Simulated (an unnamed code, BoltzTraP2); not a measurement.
## Strain and the band edges of Ba2SO (invented, alpha-NaFeO2 type)

Aim: how do the band edges of Ba2SO (invented, alpha-NaFeO2 type) move and split under small strains? The cell was relaxed beforehand at this level; its volume lies 2.7 % over that of the starting entry.

Calculated with the unnamed code; DFT PBE, scalar-relativistic, plane waves, PAW.

**1. The starting structure**

Symmetry: R-3m, No. 166, trigonal system. The conventional cell has a = 4.216 Å, b = 4.216 Å, c = 20.967 Å, α = 90.00°, β = 90.00°, γ = 120.00°. Nearest to O lie 6 Ba at 2.87 Å. Nearest to S lie 6 Ba at 3.13 Å. Nearest to Ba lie 3 O at 2.87 Å and 3 S at 3.13 Å. Farther neighbours and most contacts between anions are not listed.

**2. Tight relaxation**

The runs that follow take small differences, which need a base closer to rest than an ordinary relaxation gives.

The input, input.yaml:

```yaml
crystal:
  lattice:
    - [2.1080402777, 1.217077452, 6.9890499557]
    - [-2.1080402777, 1.217077452, 6.9890499557]
    - [0.0, -2.4341554134, 6.989049867]
  atoms:
    - { symbol: O, position: [1.0, 0.0, 0.0] }
    - { symbol: S, position: [0.5, 0.5, 0.5] }
    - { symbol: Ba, position: [0.260489824, 0.260489824, 0.260489824] }
    - { symbol: Ba, position: [0.739510176, 0.739510176, 0.739510176] }
kpoints:
  mp_grid: { grid: [9, 9, 9] }
hamiltonian:
  xc: pbe
scf:
  occupations: { method: fixed }
output:
  forces: true
  stress: true
  eigenvalues: true
relax:
  adjacent_minimum: "off"
  f_tol: 0.001
  max_steps: 60
  cell: { stress_tol: 0.01 }
```

Started as:

```console
dft run input.yaml --threads 2 --pin off --max-ram 5120MiB --backend cpu --events-out ev --progress --plain --runs-dir out
```

Numbers of over 12 decimals in the logs are rounded to 6 here.

The program printed:

```text
[...]
cell:  # Å, volume = 107.6015 Å³
    - [2.108325, 1.217242, 6.987999]
    - [-2.108325, 1.217242, 6.987999]
    - [0, -2.434484, 6.987999]
  atoms:
    - { symbol: O, position: [1.0, 0.0, 0.0] }
    - { symbol: S, position: [0.5, 0.5, 0.500000] }
    - { symbol: Ba, position: [0.260484, 0.260484, 0.260484] }
    - { symbol: Ba, position: [0.739516, 0.739516, 0.739516] }
[key lines of the parts left out:]
SCF converged after 6 iterations
Free energy (F): -13375.092668 eV
Fermi energy:    6.944623 eV
P = ⅓ Tr σ = 0.0013 GPa (0.013 kbar)
```

Elapsed: 7.2 s, on 2 threads of AMD EPYC 9R45, shared host; peak memory 0.56 GiB.

Little changed from the start: no atom moved by 0.005 Å and no cell edge by 0.1 %.

This step gave:

```
free energy                         : -13375.0927 eV
pressure                            : 0.001301 GPa
energy per atom                     : -3343.7732 eV
volume per atom                     : 26.90 Å³
VBM k                               : 0, 0, 0
CBM k                               : 0.1111, -0.4444, -0.4444
gap on the ground-state mesh        : 2.156 eV
direct gap on the ground-state mesh : 2.238 eV
```

**3. Curvature at the band edges**

The curvature is taken from levels at small steps around each extremum, in 13 directions and at two step lengths.

The input, input.yaml:

```yaml
crystal:
  lattice:
    - [2.1083248227, 1.2172417341, 6.9879988833]
    - [-2.1083248227, 1.2172417341, 6.9879988833]
    - [0.0, -2.4344839776, 6.9879987946]
  atoms:
    - { symbol: O, position: [1.0, 0.0, 0.0] }
    - { symbol: S, position: [0.5, 0.5, 0.5] }
    - { symbol: Ba, position: [0.2604839809, 0.2604839809, 0.2604839809] }
    - { symbol: Ba, position: [0.7395160191, 0.7395160191, 0.7395160191] }
kpoints:
  mp_grid: { grid: [9, 9, 9] }
hamiltonian:
  xc: pbe
scf:
  occupations: { method: gaussian, width: 0.01 }
  n_extra_bands: 10
output:
  eigenvalues: true
  eigenstates:
    kpoints:
      - [0.0, -0.5, -0.5]
      - [0.002684403, -0.502684403, -0.5]
      - [0.00154984, -0.49845016, -0.503099681]
      - [0.008897397, -0.491102603, -0.491102604]
      - [0.002994062, -0.500802257, -0.502191806]
      - [0.000802257, -0.502994062, -0.497808194]
      - [0.008189569, -0.49560675, -0.493708591]
      - [-0.00439325, -0.508189569, -0.506291409]
      [... 151 more points cut here ...]
checkpoint:
  read: start.run
  write: ck
  compress: false
  write_wavefunctions: false
  write_every: 100000
```

The program printed:

```text
Warning: checkpoint.read: basis.xc_grid differs: saved 2, current 1 (points along each axis for each point of the dense box; where the key is left out runs that use forces, runs that use the stress, dielectric runs by a finite field, finite-displacement phonons, runs of phonons.displacement_patterns under a GGA or a meta-GGA, phonons by method: dfpt, dielectric runs by the response, runs on support functions, runs on [...]
[...]
--- Band table (eV; the first three rows and the last of 85) ---
  k-point 0: bands = [... 12 lower, 5.7768, 6.7281, 6.9446, 6.9446, 10.3635, 11.1722, 11.1757, 11.1757, ... 6 higher]
  k-point 1: bands = [... 12 lower, 5.9108, 6.5052, 6.7102, 6.8801, 10.6621, 10.9284, 11.4383, 11.4790, ... 6 higher]
  k-point 2: bands = [... 12 lower, 5.9534, 6.3283, 6.5033, 6.7356, 10.4602, 11.2295, 11.6722, 12.1043, ... 6 higher]
  k-point 84: bands = [... 12 lower, 5.9551, 6.2521, 6.6224, 6.6806, 10.2382, 11.3371, 11.8656, 11.8742, ... 6 higher]
[key lines of the parts left out:]
SCF converged after 7 iterations
Free energy (F): -13375.092734 eV
Fermi energy:    8.022505 eV
```

Run time: 4.3 s. Hardware: 2 threads; peak memory 0.53 GiB; 8.4 s of CPU time.

This step gave:

* gap: 2.118 eV
* least direct gap at the extrema: 2.194 eV

Principal masses from central differences at 0.008 and 0.03 1/Å; none where several bands meet, where no mass tensor could be fitted or where the gap at the point is too small for a parabola. Band extrema:

| band | point | k1 | k2 | k3 | valleys in the zone | degeneracy | E - E_VBM (eV) | direct gap there (eV) | m1 (m_e) | m2 (m_e) | m3 (m_e) | DOS mass of one valley (m_e) | conductivity mass (m_e) | non-parabolicity (1/eV) |
| --- | --- | --- | --- | --- | --- | --- | --- | --- | --- | --- | --- | --- | --- | --- |
| conduction | F | 0 | -0.5 | -0.5 | 3 | 1 | 2.118 | 2.194 | 0.345 | 0.39 | 1.36 | 0.568 | 0.484 | - |
| valence | Γ | 0 | 0 | 0 | 1 | 2 | 0 | 3.419 | - | - | - | - | - | - |
| valence | F | 0 | -0.5 | -0.5 | 3 | 1 | -0.0763 | 2.194 | 0.432 | 0.917 | 7.87 | 1.46 | 0.849 | - |

The refined gap is 2.118 eV, 38 meV under the value on the ground-state mesh, which misses an extremum. Spin–orbit coupling is left out, and with these heavy atoms it can move the edges and change the masses.

**4. Strained cell: uniform, +0.5 %**

Uniform scaling of the cell gives the volume potentials and the stiffness against it.

The cell differs from the one that the last finished run ended in (a 7.400 → 7.437 Å, b 7.400 → 7.437 Å, c 7.400 → 7.437 Å).

The input, input.yaml:

```yaml
crystal:
  lattice:
    - [2.1188664468, 1.2233279428, 7.0229388777]
    - [-2.1188664468, 1.2233279428, 7.0229388777]
    - [0.0, -2.4466563975, 7.0229387886]
  atoms:
    - { symbol: O, position: [1.0, 0.0, 0.0] }
    - { symbol: S, position: [0.5, 0.5, 0.5] }
    - { symbol: Ba, position: [0.2604839809, 0.2604839809, 0.2604839809] }
    - { symbol: Ba, position: [0.7395160191, 0.7395160191, 0.7395160191] }
kpoints:
  mp_grid: { grid: [6, 6, 6] }
hamiltonian:
  xc: pbe
scf:
  occupations: { method: gaussian, width: 0.01 }
  n_extra_bands: 8
output:
  forces: true
  stress: true
  eigenvalues: true
  eigenstates:
    kpoints: [[0.0, 0.5, 0.5], [0.5, 0.0, 0.5], [0.5, 0.5, 0.0], [0.0, 0.0, 0.0]]
  write_potential: true
  volumetric_format: npy
relax:
  adjacent_minimum: "off"
  f_tol: 0.002
  max_steps: 30
```

The program printed:

```text
[...]
--- Relaxed structure (3 steps of the walk, 2 accepted, 0 SCFs on fresh bases) ---
  F+E_penalty+E_count = -13375.08873765 eV   max|allowed force component| = 1.304e-4 eV/Å
  atoms:
    - { symbol: O, position: [1.0, 0.0, -5.551115123125783e-17] }
    - { symbol: S, position: [0.500000, 0.500000, 0.500000] }
    - { symbol: Ba, position: [0.260328, 0.260328, 0.260328] }
    - { symbol: Ba, position: [0.739672, 0.739672, 0.739672] }
[key lines of the parts left out:]
SCF converged after 6 iterations
Free energy (F): -13375.088738 eV
Fermi energy:    7.857351 eV
P = ⅓ Tr σ = -0.7362 GPa (-7.362 kbar)
```

The job ended after 3 s (2 threads; peak memory 0.48 GiB).

No atom moved by 0.005 Å in the relaxation.

From the run's Fermi level; bands 1 to 16 are filled. Levels at the listed points:

```
 k1   k2   k3  band 14 (eV)  band 15 (eV)  band 16 (eV)  band 17 (eV)  band 18 (eV)  band 19 (eV)
  0  0.5  0.5        -1.333        -1.256         -1.15         1.069         4.034         4.569
0.5    0  0.5        -1.333        -1.256         -1.15         1.069         4.034         4.569
0.5  0.5    0        -1.333        -1.256         -1.15         1.069         4.034         4.569
  0    0    0        -1.274        -1.069        -1.069         2.278         3.138         3.153
```

The pressure is -0.74 GPa.

**5. Strained cell: uniform, -0.5 %**

The same strain reversed: the difference of the two runs gives the linear term.

The cell differs from the one that the last finished run ended in (a 7.437 → 7.363 Å, b 7.437 → 7.363 Å, c 7.437 → 7.363 Å).

input.yaml: that of step 4 with these lines changed.

```diff
@@ -2,5 +2,5 @@
   lattice:
-    - [2.1188664468, 1.2233279428, 7.0229388777]
-    - [-2.1188664468, 1.2233279428, 7.0229388777]
-    - [0.0, -2.4466563975, 7.0229387886]
+    - [2.0977831986, 1.2111555255, 6.9530588889]
+    - [-2.0977831986, 1.2111555255, 6.9530588889]
+    - [0.0, -2.4223115577, 6.9530588006]
   atoms:
```

The program printed:

```text
[...]
Crystal: 4 atoms, lattice volume = 105.996 Å³
Basis set: ecut = 420 eV, 2057 PW (Γ), FFT grids on a1−a2, a2, −a2+a3, exchange–correlation on 60×100×60 points (8 copies of the dense FFT grid, shifted against one another)
Bands: 24, of which v1, the nominal top of the filled ones, is band 16 counted from 1 (15 counted from 0)
Symmetry: 12 space group operations
[...]
--- Relaxed structure (3 steps of the walk, 2 accepted, 0 SCFs on fresh bases) ---
  F+E_penalty+E_count = -13375.08849929 eV   max|allowed force component| = 1.205e-4 eV/Å
  atoms:
    - { symbol: O, position: [1.0, -5.551115123125783e-17, 0.0] }
    - { symbol: S, position: [0.500000, 0.500000, 0.5] }
    - { symbol: Ba, position: [0.260635, 0.260635, 0.260635] }
    - { symbol: Ba, position: [0.739365, 0.739365, 0.739365] }
[key lines of the parts left out:]
SCF converged after 6 iterations
Free energy (F): -13375.088499 eV
Fermi energy:    8.152958 eV
P = ⅓ Tr σ = 0.7966 GPa (7.966 kbar)
```

It took 2.7 s on 2 threads; peak memory 0.48 GiB.

No atom moved by 0.005 Å in the relaxation.

From the run's Fermi level; bands 1 to 16 are filled. Levels at the listed points:

```
 k1   k2   k3  band 14 (eV)  band 15 (eV)  band 16 (eV)  band 17 (eV)  band 18 (eV)  band 19 (eV)
  0  0.5  0.5        -1.292        -1.234        -1.119         1.048          4.15          4.71
0.5    0  0.5        -1.292        -1.234        -1.119         1.048          4.15          4.71
0.5  0.5    0        -1.292        -1.234        -1.119         1.048          4.15          4.71
  0    0    0        -1.277        -1.048        -1.048         2.442         3.191         3.191
```

The pressure is 0.80 GPa.

**6. Strained cell: along x, +0.5 %**

A stretch along x gives the potentials and stresses for that axis.

The cell differs from the one that the last finished run ended in (a 7.363 → 7.403 Å, b 7.363 → 7.403 Å, c 7.363 → 7.400 Å).

input.yaml: that of step 5 with these lines changed.

```diff
@@ -2,5 +2,5 @@
   lattice:
-    - [2.0977831986, 1.2111555255, 6.9530588889]
-    - [-2.0977831986, 1.2111555255, 6.9530588889]
-    - [0.0, -2.4223115577, 6.9530588006]
+    - [2.1188664468, 1.2172417341, 6.9879988833]
+    - [-2.1188664468, 1.2172417341, 6.9879988833]
+    - [0.0, -2.4344839776, 6.9879987946]
   atoms:
```

The program printed:

```text
[...]
Crystal: 4 atoms, lattice volume = 108.140 Å³
Basis set: ecut = 420 eV, 2115 PW (Γ), FFT grids on a1−a2, a2, −a2+a3, exchange–correlation on 60×100×60 points (8 copies of the dense FFT grid, shifted against one another)
Bands: 24, of which v1, the nominal top of the filled ones, is band 16 counted from 1 (15 counted from 0)
Symmetry: 4 space group operations
[...]
--- Relaxed structure (4 steps of the walk, 4 accepted, 0 SCFs on fresh bases) ---
  F+E_penalty+E_count = -13375.09192765 eV   max|allowed force component| = 2.958e-5 eV/Å
  atoms:
    - { symbol: O, position: [1.000000, -5.551115123125783e-17, 0.0] }
    - { symbol: S, position: [0.500000, 0.500000, 0.5] }
    - { symbol: Ba, position: [0.259414, 0.259414, 0.262511] }
    - { symbol: Ba, position: [0.740586, 0.740586, 0.737489] }
[key lines of the parts left out:]
SCF converged after 6 iterations
Free energy (F): -13375.091928 eV
Fermi energy:    7.952873 eV
P = ⅓ Tr σ = -0.2463 GPa (-2.463 kbar)
```

Wall time 6.5 s (2 threads); peak memory 0.51 GiB.

Relaxation path:

```
step  energy less that of the first step (eV)  largest force component (eV/Å)
   1                                   0.0000                          0.0139
   2                                   0.0000                          0.0256
   3                                  -0.0001                          0.0029
   4                                  -0.0001                          0.0000
```

Forces are held to the 4 operations that the run works with; a distortion that breaks them can't arise in this run.

The relaxed structure:

```xyz
4
Lattice="2.1189 1.2172 6.9880 -2.1189 1.2172 6.9880 0.0000 -2.4345 6.9880" Properties=species:S:1:pos:R:3 pbc="T T T"
O     2.1189    1.2172    6.9880
S     0.0000    0.0000   10.4820
Ba    0.0000   -0.0075    5.4600
Ba    0.0000    0.0075   15.5040
```

From the run's Fermi level; bands 1 to 16 are filled. Levels at the listed points:

| k1 | k2 | k3 | band 14 (eV) | band 15 (eV) | band 16 (eV) | band 17 (eV) | band 18 (eV) | band 19 (eV) |
| --- | --- | --- | --- | --- | --- | --- | --- | --- |
| 0 | 0.5 | 0.5 | -1.321 | -1.249 | -1.136 | 1.068 | 4.074 | 4.62 |
| 0.5 | 0 | 0.5 | -1.321 | -1.249 | -1.136 | 1.068 | 4.074 | 4.62 |
| 0.5 | 0.5 | 0 | -1.308 | -1.244 | -1.15 | 1.056 | 4.084 | 4.615 |
| 0 | 0 | 0 | -1.27 | -1.074 | -1.056 | 2.341 | 3.141 | 3.161 |

**7. Strained cell: along x, -0.5 %**

The opposite sign, so that central differences cancel the even orders.

The cell differs from the one that the last finished run ended in (γ 33.3 → 33.0°; other edges change by under 0.2 %).

input.yaml: that of step 6 with these lines changed.

```diff
@@ -2,4 +2,4 @@
   lattice:
-    - [2.1188664468, 1.2172417341, 6.9879988833]
-    - [-2.1188664468, 1.2172417341, 6.9879988833]
+    - [2.0977831986, 1.2172417341, 6.9879988833]
+    - [-2.0977831986, 1.2172417341, 6.9879988833]
     - [0.0, -2.4344839776, 6.9879987946]
```

The program printed:

```text
[...]
Crystal: 4 atoms, lattice volume = 107.064 Å³
Basis set: ecut = 420 eV, 2087 PW (Γ), FFT grids on a1−a2, a2, −a2+a3, exchange–correlation on 60×100×60 points (8 copies of the dense FFT grid, shifted against one another)
Bands: 24, of which v1, the nominal top of the filled ones, is band 16 counted from 1 (15 counted from 0)
Symmetry: 4 space group operations
[...]
--- Relaxed structure (3 steps of the walk, 3 accepted, 0 SCFs on fresh bases) ---
  F+E_penalty+E_count = -13375.09181889 eV   max|allowed force component| = 8.441e-4 eV/Å
  atoms:
    - { symbol: O, position: [1.000000, -1.1102230246251565e-16, 5.551115123125783e-17] }
    - { symbol: S, position: [0.500000, 0.500000, 0.5] }
    - { symbol: Ba, position: [0.261526, 0.261526, 0.258472] }
    - { symbol: Ba, position: [0.738474, 0.738474, 0.741528] }
[key lines of the parts left out:]
SCF converged after 6 iterations
Free energy (F): -13375.091819 eV
Fermi energy:    8.058172 eV
P = ⅓ Tr σ = 0.2612 GPa (2.612 kbar)
```

The job ended after 5.1 s (2 threads; peak memory 0.54 GiB; 9.9 s of CPU time).

Relaxation path:

| step | energy less that of the first step (eV) | largest force component (eV/Å) |
| --- | --- | --- |
| 1 | 0.0000 | 0.0138 |
| 2 | -0.0001 | 0.0203 |
| 3 | -0.0001 | 0.0008 |

Forces are held to the 4 operations that the run works with; a distortion that breaks them can't arise in this run.

Final coordinates:

```cif
data_structure
_symmetry_space_group_name_H-M 'P 1'
_symmetry_Int_Tables_number 1
_cell_length_a 7.3969
_cell_length_b 7.3969
_cell_length_c 7.3999
_cell_angle_alpha 33.072
_cell_angle_beta 33.072
_cell_angle_gamma 32.951
_cell_volume 107.06
loop_
_atom_site_label
_atom_site_type_symbol
_atom_site_fract_x
_atom_site_fract_y
_atom_site_fract_z
_atom_site_occupancy
O1 O 0.00000 0.00000 0.00000 1
S2 S 0.50000 0.50000 0.50000 1
Ba3 Ba 0.26153 0.26153 0.25847 1
Ba4 Ba 0.73847 0.73847 0.74153 1
```

From the run's Fermi level; bands 1 to 16 are filled. Levels at the listed points:

| k1 | k2 | k3 | band 14 (eV) | band 15 (eV) | band 16 (eV) | band 17 (eV) | band 18 (eV) | band 19 (eV) |
| --- | --- | --- | --- | --- | --- | --- | --- | --- |
| 0 | 0.5 | 0.5 | -1.309 | -1.246 | -1.136 | 1.046 | 4.105 | 4.657 |
| 0.5 | 0 | 0.5 | -1.309 | -1.246 | -1.136 | 1.046 | 4.105 | 4.657 |
| 0.5 | 0.5 | 0 | -1.321 | -1.252 | -1.123 | 1.058 | 4.095 | 4.663 |
| 0 | 0 | 0 | -1.284 | -1.065 | -1.046 | 2.374 | 3.158 | 3.175 |

(Continued in part 2 of 2.)

[Launcher and loader lines and one remark on files are left out of these logs.]

[Logs are printed without paths, hosts, clocks, repeated set-up lines and the standing remarks that a program may print on its own settings, such as how far it seeks lower states.]

[Hosts, paths, dates, database ids (printed as entryN), source tags and the programs' standing remarks are cut or masked in the printed files.]
